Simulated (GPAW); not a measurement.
# Calculated records

```
Geometry or basis: what sets the conductance of a Pt chain with two P atoms in l
1.0
     9.00000    0.00000    0.00000
     0.00000    9.00000    0.00000
     0.00000    0.00000   42.46380
Pt P
16 2
Direct
  0.50000 0.50000 0.02826
  0.50000 0.50000 0.08478
  0.50000 0.50000 0.14130
  0.50000 0.50000 0.19782
  0.50000 0.50000 0.25433
  0.50000 0.50000 0.31085
  0.50000 0.50000 0.36737
  0.50000 0.50000 0.42541
  0.50000 0.50000 0.57459
  0.50000 0.50000 0.63263
  0.50000 0.50000 0.68915
  0.50000 0.50000 0.74567
  0.50000 0.50000 0.80218
  0.50000 0.50000 0.85870
  0.50000 0.50000 0.91522
  0.50000 0.50000 0.97174
  0.50000 0.50000 0.47687
  0.50000 0.50000 0.52313
# method: GPAW LCAO, PAW setups; Landauer transmission from Green's functions with principal layers (ASE), zero bias (and 2 further levels or steps)
# program: GPAW 26.7.0
# settings of one run: DZP basis, PBE, grid spacing 0.2 Å, smearing width 0.1 eV, energies (-2, 2, 0.025) eV, broadening 0.0001 eV, 1×1×2 SCF mesh, 10 k-points along the leads, period 12 Å, temperature 300 K, bias (0.1, 0.2, 0.5, 1, 1.5, 2) V
# cost: 7 runs, 45 min in all on 1 thread of Intel Xeon Platinum 8488C (Sapphire Rapids), shared host (the runs of this entry)
# notes: The leads kept an estimated spacing and the cell its length, so the junction may be under some tension or compression. The geometry comes from the orbital basis, which tends to overbind, and kept the symmetry of the start, so a structure of lower symmetry may lie lower. The run had no spin polarisation, so a magnetic state, which chains and small molecules with open shells often have, wasn’t tested. Spin-orbit coupling is left out, which matters for the heavy atoms here. The currents use the zero-bias T(E) throughout, which holds only while the bias is small against the distance to the nearest feature.
# conductance: 2.06 G₀
# transmission at the Fermi level, mean of the spins: 2.06
# thermopower: 2.77 μV/K
```

[Logs are printed without paths, hosts, clocks, repeated set-up lines and the standing remarks that a program may print on its own settings, such as how far it seeks lower states.]

[Hosts, paths, dates, database ids (printed as entryN), source tags and the programs' standing remarks are cut or masked in the printed files.]
